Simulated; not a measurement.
# C(111) slab, H on the bottom face (63 atoms): cheaper and dearer calculations compared

Aim: see how far forces and energy of C(111) slab, H on the bottom face (63 atoms) move when the settings change, and what each change costs. A setting counts as converged where the r.m.s. difference of forces stays under 1 % of the r.m.s. force.

Program: an electronic-structure code. Level of theory: Kohn-Sham DFT, PBE+D3(BJ), PAW (set soft_2), plane waves. Results are calculated unless marked as measured.

Report form: the programs' logs are mostly left out.

## (1) The starting structure

The cell holds 63 atoms: 54 C and 9 H. Cell: a = 7.567 Å, b = 7.567 Å, c = 17.724 Å, α = 90.0°, β = 90.0°, γ = 120.0°. It derives from C (diamond-structure). Diamond-structure C (a = 3.567 Å), (111) slab of 6 atomic planes, 3 x 3 surface cells, H on the broken bonds of the bottom face, 12 Å of vacuum; displaced by a Gaussian of 0.02 Å. Regions: slab, 54 atoms (54 C); hydrogen, 9 atoms (9 H). Vacuum lies along c.

What the set-up can't give: The main run has no spin polarisation, so any moments at edges, vacancies or dangling bonds can't form in it. The electron count is odd and the run has no spin polarisation.

## (2) Plane-wave single point

The first run fixes the reference, at a cutoff of 420 eV.

Contents of input.yaml:

```yaml
crystal:
  lattice:
    - [7.56675, 0.0, 0.0]
    - [-3.78337, 6.553, 0.0]
    - [0.0, 0.0, 17.72367]
  atoms:
    - { symbol: C, position: [0.44636, 0.89411, 0.4287] }
    - { symbol: C, position: [0.33013, 0.99984, 0.40084] }
    - { symbol: C, position: [0.22441, 0.78093, 0.54497] }
    - { symbol: C, position: [0.44432, 0.89064, 0.5158] }
    - { symbol: C, position: [0.33256, 0.00113, 0.66227] }
    - { symbol: C, position: [0.22723, 0.78237, 0.63322] }
    - { symbol: C, position: [0.44776, 0.55738, 0.43007] }
    - { symbol: C, position: [0.32868, 0.66544, 0.40198] }
[... 51 atom lines left out ...]
    - { symbol: H, position: [0.00443, 0.0058, 0.33789] }
    - { symbol: H, position: [0.66882, 0.33867, 0.33877] }
    - { symbol: H, position: [0.00644, 0.67388, 0.33825] }
    - { symbol: H, position: [0.99994, 0.33129, 0.33965] }
kpoints:
  mp_grid: { grid: [2, 2, 1] }
hamiltonian:
  xc: pbe
  dispersion: d3bj
scf:
  occupations: { method: gaussian, width: 0.025 }
output:
  forces: true
  populations: intrinsic
  dos:
    method: { smearing: { sigma: 0.15 } }
    de: 0.1
    projected:
      site_lists:
        C: [C]
        H: [H]
        slab: [0, 1, 2, 3, 4, 5, 6, 7, 8, 9, 10, 11, 12, 13, 14, 15, 16, 17, 18, 19, 20, 21, 22, 23, 24, 25, 26, 27, 28, 29, 30, 31, 32, 33, 34, 35, 36, 37, 38, 39, 40, 41, 42, 43, 44, 45, 46, 47, 48, 49, 50, 51, 52, 53]
        hydrogen: [54, 55, 56, 57, 58, 59, 60, 61, 62]
  eigenvalues: true
  write_density: true
  write_potential: true
  volumetric_format: npy
  elf: true
```

Started as:

```bash
dft run input.yaml --threads 4 --pin off --max-ram 8192MiB --backend cpu --events-out ev --progress --plain --runs-dir out
```

Wall time 32 s (4 threads of Arm Neoverse V2, shared host); peak memory 3.1 GiB.

The program notes that the exchange-correlation potential is rough where the density is thin.

The run gave:

```
free energy                             : -13674.1991 eV
free energy per atom                    : -217.0508 eV/atom
SCF cycles                              : 23
r.m.s. force component                  : 1.609 eV/Å
longest force                           : 5.38 eV/Å
Fermi energy                            : 2.472 eV
levels partly filled by over 2 per cent : 12
```

The r.m.s. force component of 1.6 eV/Å sets the scale for the differences below.

## (3) Accuracy high

The program's preset is set to high. The cutoff stays at 420 eV, so this doesn't test the plane-wave basis.

input.yaml: that of step 2 with these lines changed.

```diff
@@ -16,3 +16,3 @@
   forces: true
-  populations: intrinsic
+  populations: true
   dos:
@@ -27,5 +27,2 @@
   eigenvalues: true
-  write_density: true
-  write_potential: true
-  volumetric_format: npy
-  elf: true
+accuracy: high
```

It took 31 s on 4 threads; peak memory 3.1 GiB; 1.9 min of CPU time.

Forces differ from the reference by 0.014 meV/Å r.m.s., 9.0e-4 % of their size, well within a tolerance of 1 %.

## (4) Dispersion off

The dispersion term is taken out, to show its share in the forces. Such a term doesn't depend on the density, so the levels stay.

This step: Kohn-Sham DFT, PBE, PAW (set soft_2), plane waves.

input.yaml: that of step 3 with these lines changed.

```diff
@@ -11,3 +11,2 @@
   xc: pbe
-  dispersion: d3bj
 scf:
@@ -18,3 +17,3 @@
   dos:
-    method: { smearing: { sigma: 0.15 } }
+    method: { smearing: { sigma: 0.08 } }
     de: 0.1
@@ -27,2 +26 @@
   eigenvalues: true
-accuracy: high
```

Run time: 31 s. Hardware: 4 threads; peak memory 3 GiB.

Forces differ from the reference by 24 meV/Å r.m.s., 1.5 % of their size.

## (5) Functional revPBE+D3(BJ)

This functional strengthens the gradient correction of exchange, which tends to weaken binding against PBE. Besides, the parameters of the dispersion term change with the functional.

This step: Kohn-Sham DFT, revPBE+D3(BJ), PAW (set soft_2), plane waves.

input.yaml: that of step 4 with these lines changed.

```diff
@@ -10,3 +10,4 @@
 hamiltonian:
-  xc: pbe
+  xc: revpbe
+  dispersion: d3bj
 scf:
@@ -15,5 +16,5 @@
   forces: true
-  populations: true
+  populations: intrinsic
   dos:
-    method: { smearing: { sigma: 0.08 } }
+    method: { smearing: { sigma: 0.15 } }
     de: 0.1
```

The job ended after 31 s (4 threads; peak memory 3.1 GiB; 1.9 min of CPU time).

Forces differ from the reference by 32 meV/Å r.m.s., 2.0 % of their size.

## (6) Own harder PAW set (820 eV)

Another set of potentials is tried, to see how much of the result hangs on them. Both sets freeze the same number of core electrons. Besides, the cutoff goes from 420 to 820 eV.

This step: Kohn-Sham DFT, PBE+D3(BJ), PAW (dft set), plane waves.

input.yaml: that of step 5 with these lines changed.

```diff
@@ -10,4 +10,5 @@
 hamiltonian:
-  xc: revpbe
+  xc: pbe
   dispersion: d3bj
+  pseudopotentials: { kind: paw, source: dft }
 scf:
@@ -16,5 +17,5 @@
   forces: true
-  populations: intrinsic
+  populations: true
   dos:
-    method: { smearing: { sigma: 0.15 } }
+    method: { smearing: { sigma: 0.08 } }
     de: 0.1
```

Wall time 80 s (4 threads); peak memory 6.8 GiB; 4.9 min of CPU time.

Keys that differ from the reference: hamiltonian.pseudopotentials.kind = "paw" and hamiltonian.pseudopotentials.source = "dft".

Forces differ from the reference by 2.4 meV/Å r.m.s., 0.15 % of their size. It took 80 s and 22 cycles; the reference's time can't be set against it, since the two runs asked for unlike analyses.

## (7) Γ point alone

Γ alone is the cheapest sampling; it is sound only if the cell is large enough.

This step: Kohn-Sham DFT, PBE+D3(BJ), PAW (set soft_2), plane waves.

input.yaml, the sections that differ from step 6:

```yaml
kpoints:
  mp_grid: { grid: [1, 1, 1] }
hamiltonian:
  xc: pbe
  dispersion: d3bj
output:
  forces: true
  populations: intrinsic
  dos:
    method: { smearing: { sigma: 0.15 } }
    de: 0.1
    projected:
      site_lists:
        C: [C]
        H: [H]
        slab: [0, 1, 2, 3, 4, 5, 6, 7, 8, 9, 10, 11, 12, 13, 14, 15, 16, 17, 18, 19, 20, 21, 22, 23, 24, 25, 26, 27, 28, 29, 30, 31, 32, 33, 34, 35, 36, 37, 38, 39, 40, 41, 42, 43, 44, 45, 46, 47, 48, 49, 50, 51, 52, 53]
        hydrogen: [54, 55, 56, 57, 58, 59, 60, 61, 62]
  eigenvalues: true
# crystal, scf: as in step 6
```

Elapsed: 11 s, on 4 threads; peak memory 0.83 GiB.

Forces differ from the reference by 149 meV/Å r.m.s., 9.3 % of their size, far over a tolerance of 1 %; the energy by +126 meV/atom. The setting is coarser than the default on purpose.

## (8) Functional BLYP+D3(BJ)

BLYP pairs Becke exchange with LYP correlation, a common choice for molecules and liquids; it tends to underbind solids. Besides, the parameters of the dispersion term change with the functional.

This step: Kohn-Sham DFT, BLYP+D3(BJ), PAW (set soft_2), plane waves.

input.yaml: that of step 7 with these lines changed.

```diff
@@ -8,5 +8,5 @@
 kpoints:
-  mp_grid: { grid: [1, 1, 1] }
+  mp_grid: { grid: [2, 2, 1] }
 hamiltonian:
-  xc: pbe
+  xc: blyp
   dispersion: d3bj
@@ -16,3 +16,3 @@
   forces: true
-  populations: intrinsic
+  populations: true
   dos:
```

Elapsed: 33 s, on 4 threads; peak memory 3.1 GiB; 2 min of CPU time.

Forces differ from the reference by 94 meV/Å r.m.s., 5.9 % of their size.

## (9) All settings compared

Differences are against the plane-wave reference (Kohn-Sham DFT, PBE+D3(BJ), PAW (set soft_2), plane waves), whose r.m.s. force component is 1.61 eV/Å. Energies are set beside the reference only for runs with its functional, potentials and electron count. Times are for 4 threads of Arm Neoverse V2, shared host. The reference's time includes ELF and grids, which some other runs skip.

| run | Δ force, r.m.s. (meV/Å) | share of r.m.s. force (%) | Δ energy (meV/atom) | cycles | time | host memory (GiB) |
| --- | --- | --- | --- | --- | --- | --- |
| reference | - | - | - | 23 | 32 s | 3.1 |
| accuracy high | 0.014 | 9.0e-4 | 0 | 23 | 31 s | 3.1 |
| dispersion off | 24.4 | 1.52 | - | 23 | 31 s | 3.0 |
| functional revPBE+D3(BJ) | 31.6 | 1.96 | - | 22 | 31 s | 3.1 |
| own harder PAW set (820 eV) | 2.38 | 0.148 | - | 22 | 80 s | 6.8 |
| Γ point alone | 149 | 9.26 | 126 | 35 | 11 s | 0.83 |
| functional BLYP+D3(BJ) | 94.4 | 5.87 | - | 24 | 33 s | 3.1 |

## (10) The reference in detail

With the settings judged, the reference run is read for its physics.

Neighbours are counted within 1.85 Å (C-C), 1.34 Å (C-H).

Length of the force by element and coordination:

| element | coordination | atoms | mean length of the force (eV/Å) | spread | least | most |
| --- | --- | --- | --- | --- | --- | --- |
| C | all | 54 | 2.56 | 1.48 | 0.329 | 5.38 |
| C | 3 | 9 | 4.16 | 0.227 | 3.68 | 4.50 |
| C | 4 | 45 | 2.24 | 1.42 | 0.329 | 5.38 |
| H | all | 9 | 1.09 | 0.816 | 0.169 | 2.94 |

Intrinsic-atomic-orbital charges by element and coordination:

| element | coordination | atoms | mean charge (e) | spread | least | most |
| --- | --- | --- | --- | --- | --- | --- |
| C | all | 54 | -0.0262 | 0.0667 | -0.185 | 0.0614 |
| C | 3 | 9 | -0.0239 | 0.0193 | -0.0542 | 0.0114 |
| C | 4 | 45 | -0.0266 | 0.0726 | -0.185 | 0.0614 |
| H | all | 9 | 0.157 | 0.0147 | 0.137 | 0.181 |

By region:

| region | atoms | mean length of the force (eV/Å) | net charge (e) |
| --- | --- | --- | --- |
| slab | 54 | 2.56 | -1.41 |
| hydrogen | 9 | 1.09 | 1.41 |

States in the cell by windows of 1 eV, zero at the Fermi level; the larger projections on atomic orbitals stand beside the total:

| from (eV) | to (eV) | total | slab | C p | C s | H s | hydrogen |
| --- | --- | --- | --- | --- | --- | --- | --- |
| -10 | -9 | 8.8 | 8.6 | 6.4 | 2.2 | 0.2 | 0.2 |
| -9 | -8 | 24.8 | 23.3 | 20.4 | 2.8 | 1.3 | 1.3 |
| -8 | -7 | 13.7 | 13.0 | 11.6 | 1.4 | 0.6 | 0.6 |
| -7 | -6 | 21.5 | 20.1 | 18.8 | 1.3 | 1.3 | 1.3 |
| -6 | -5 | 14.6 | 14.4 | 13.6 | 0.7 | 0.2 | 0.2 |
| -5 | -4 | 26.8 | 25.5 | 24.3 | 1.1 | 1.3 | 1.3 |
| -4 | -3 | 12.1 | 11.8 | 11.3 | 0.5 | 0.2 | 0.2 |
| -3 | -2 | 3.4 | 3.4 | 3.3 | 0.1 | 0.0 | 0.0 |
| -2 | -1 | 3.4 | 3.4 | 3.4 | 0.0 | 0.0 | 0.0 |
| -1 | 0 | 9.0 | 8.8 | 7.8 | 1.1 | 0.0 | 0.0 |
| 0 | 1 | 10.0 | 9.7 | 8.6 | 1.1 | 0.1 | 0.1 |
| 1 | 2 | 0.2 | 0.0 | 0.0 | 0.0 | 0.0 | 0.0 |
| 2 | 3 | 3.3 | 0.8 | 0.5 | 0.2 | 0.8 | 0.8 |
| 3 | 4 | 4.9 | 1.8 | 1.1 | 0.7 | 1.1 | 1.1 |
| 4 | 5 | 10.5 | 5.2 | 3.2 | 2.0 | 0.7 | 0.7 |

Between -22 and -10 eV lie 86 more states.

The levels nearest the highest filled one (over half full), pooled over k-points and spins:

| level less the highest filled one (eV) | occupation |
| --- | --- |
| -0.0137 | 1.87 |
| -0.0086 | 1.78 |
| -0.0039 | 1.66 |
| -0.0021 | 1.60 |
| -0.0013 | 1.58 |
| 0 | 1.53 |
| 0.0209 | 0.651 |
| 0.0228 | 0.576 |
| 0.0244 | 0.515 |
| 0.0296 | 0.344 |
| 0.0444 | 0.075 |
| 0.0615 | 0.006 |

Planar average of the electrostatic potential energy along the normal, with the Fermi level as zero, after a running mean with a triangular window 4 Å wide at its base:

| height (Å) | potential energy (eV) |
| --- | --- |
| 0.0 | 4.03 |
| 0.4 | 3.89 |
| 1.0 | 3.70 |
| 1.5 | 3.55 |
| 2.1 | 3.36 |
| 2.5 | 3.21 |
| 3.0 | 3.06 |
| 3.5 | 2.84 |
| 4.0 | 2.58 |
| 4.6 | 1.92 |
| 5.0 | 0.99 |
| 5.5 | -0.81 |
| 6.1 | -4.39 |
| 6.5 | -7.11 |
| 7.1 | -10.23 |
| 7.5 | -11.60 |
| 8.0 | -12.04 |
| 8.6 | -12.10 |
| 9.0 | -12.07 |
| 9.6 | -11.90 |
| 10.0 | -11.70 |
| 10.5 | -11.41 |
| 11.1 | -10.62 |
| 11.5 | -9.13 |
| 12.1 | -5.56 |
| 12.6 | -2.30 |
| 13.0 | 0.83 |
| 13.6 | 3.84 |
| 14.0 | 4.79 |
| 14.6 | 4.97 |
| 15.1 | 4.88 |
| 15.5 | 4.75 |
| 16.1 | 4.56 |
| 16.5 | 4.42 |
| 17.1 | 4.23 |
| 17.6 | 4.08 |

Valence density in the ca plane at fractional y = 0.001, with atoms of C and H within 0.2 Å of it. It is the smooth field of the valence electrons, not physical close to the nuclei.

Values in e/Å³, 10 rows by 16 columns, each cell a mean:
```
0.0 0.0 0.0 0.0 0.0 0.6 1.3 0.3 0.4 0.3 1.2 0.3 0.0 0.0 0.0 0.0
0.0 0.0 0.0 0.0 0.0 0.1 0.6 0.5 1.2 0.5 0.6 0.1 0.0 0.0 0.0 0.0
0.0 0.0 0.0 0.0 0.0 0.5 1.2 0.4 0.4 0.3 1.1 0.3 0.0 0.0 0.0 0.0
0.0 0.0 0.0 0.0 0.0 1.0 1.6 0.3 0.2 0.2 1.4 0.5 0.0 0.0 0.0 0.0
0.0 0.0 0.0 0.0 0.0 0.1 0.7 0.5 1.0 0.5 0.7 0.1 0.0 0.0 0.0 0.0
0.0 0.0 0.0 0.0 0.0 0.3 0.9 0.4 0.7 0.4 0.9 0.2 0.0 0.0 0.0 0.0
0.0 0.0 0.0 0.0 0.0 1.1 1.7 0.3 0.2 0.2 1.4 0.5 0.0 0.0 0.0 0.0
0.0 0.0 0.0 0.0 0.0 0.3 1.0 0.4 0.7 0.4 1.0 0.2 0.0 0.0 0.0 0.0
0.0 0.0 0.0 0.0 0.0 0.1 0.6 0.4 0.9 0.5 0.7 0.1 0.0 0.0 0.0 0.0
0.0 0.0 0.0 0.0 0.0 1.0 1.5 0.3 0.2 0.3 1.4 0.4 0.0 0.0 0.0 0.0
```
Columns run along c (17.7 Å), rows up along a (7.6 Å). Atoms in or near the plane, at fractional coordinates: C at (0.40, 0.33), C at (0.66, 0.33), C at (0.40, 0.67), C at (0.66, 0.67), C at (0.40, 0.00), C at (0.66, 0.00), H at (0.34, 0.34), H at (0.34, 0.66), H at (0.34, 0.00).

[end of part 1 of 2]

[Logs are printed without paths, hosts, clocks, repeated set-up lines and the standing remarks that a program may print on its own settings, such as how far it seeks lower states.]

[Hosts, paths, dates, database ids (printed as entryN), source tags and the programs' standing remarks are cut or masked in the printed files.]
